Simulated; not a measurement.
# BeS (model cell, started as NiAs type), mode at q = (0, 0.333, 0) of 142.1i cm⁻¹, pattern of space group no. 12: energy from the parent against largest atomic shift, fitted and tested on a withheld row

System: BeS (model cell, started as NiAs type), mode at q = (0, 0.333, 0) of 142.1i cm⁻¹, pattern of space group no. 12, 6 Be and 6 S in the cell. Cell as run: a = 3.271, b = 5.207, c = 8.654 Å, angles 90.0, 79.1, 90.0°, 12 atoms. From the study “BeS (model cell, started as NiAs type): a soft mode frozen in”.

Method: DFT PBEsol, scalar-relativistic, plane waves, PAW; PAW set soft_1. Settings shared by all rows: cutoff 420 eV. Each path keeps the symmetry of its pattern, so a lower phase may lie along a pattern not tried. The volume moved by more than a tenth on the k mesh of the start, so the energy gain is rough. The starting cell was built on a prototype and not taken from a measurement, so the phase need not exist.

Computed values, one withheld:

```
largest atomic shift (Å)  energy from the parent (meV/atom)
                       0                              0.000
                    0.04                             -0.179
                    0.08                             -0.691
                    0.14                             -1.898
                    0.22                             -3.568
                    0.32                                  ?
                    0.45                              5.923
```

Q: What energy from the parent should the row at largest atomic shift = 0.32 Å hold? Fit a suitable law to the other rows.

**Law.** Measured from the parent, where it is zero, the energy is expanded in even powers of the amplitude, as for a mode whose two signs are alike. In symbols, E = c2 u² + c4 u⁴ + c6 u⁶, with energy from the parent in meV/atom.

**Fit.** Least squares on 5 rows gives c2 = -113.299, c4 = 853.536 and c6 = -738.744.

```
largest atomic shift (Å)  computed      fit  computed − fit
                    0.04    -0.179  -0.1791          0.0001
                    0.08    -0.691  -0.6903         -0.0007
                    0.14    -1.898  -1.8983          0.0003
                    0.22    -3.568  -3.5680          0.0000
                    0.45     5.923   5.9229          0.0001
```

The quadratic term is negative, so the parent is unstable along this mode; the fit's minimum lies at u = 0.271 Å, 4.01 meV/atom down.

**Prediction.** At largest atomic shift = 0.32 Å the law predicts -3.4451 meV/atom. The computed value is -3.474 meV/atom, 0.0289 below the prediction (0.8 % of it). The row lies between fitted rows, so this is an interpolation. The miss is 87 times the rms residual of the fit, 0.0003.

Wall times in the study that this comes from, which may hold more runs than are used here (PBEsol, BeS, cutoff 420 eV), all on 4 threads of Arm Neoverse V2, shared host:

| run | atoms | k-mesh | q-mesh | runs | wall time |
| --- | --- | --- | --- | --- | --- |
| SCF | 4 | 6×6×4 | – | 1 | 0.31 s |
| cell relaxation | 4 | 9×9×4 | – | 2 | 1.2 to 1.7 s each |
| cell relaxation | 4 | 9×9×6 | – | 2 | 1.3 to 1.8 s each |
| DFPT phonons and Raman tensors | 4 | 9×9×6 | – | 1 | 1.8 min |
| cell relaxation | 4 | 12×12×8 | – | 2 | 2.8 to 34 s each |
| DFPT phonons and Raman tensors | 4 | 12×12×8 | – | 1 | 98 s |
| DFPT phonons | 4 | 12×12×8 | 3×3×2 | 1 | 2.4 min |
| SCF | 4 | 12×12×8 | – | 7 | 0.72 to 1.4 s each |
| DFPT phonons and Raman tensors | 4 | 9×9×4 | – | 1 | 1.9 min |
| SCF | 12 | 8×6×8 | – | 7 | 5.9 to 9.6 s each |

[Logs are printed without paths, hosts, clocks, repeated set-up lines and the standing remarks that a program may print on its own settings, such as how far it seeks lower states.]

[Hosts, paths, dates, database ids (printed as entryN), source tags and the programs' standing remarks are cut or masked in the printed files.]
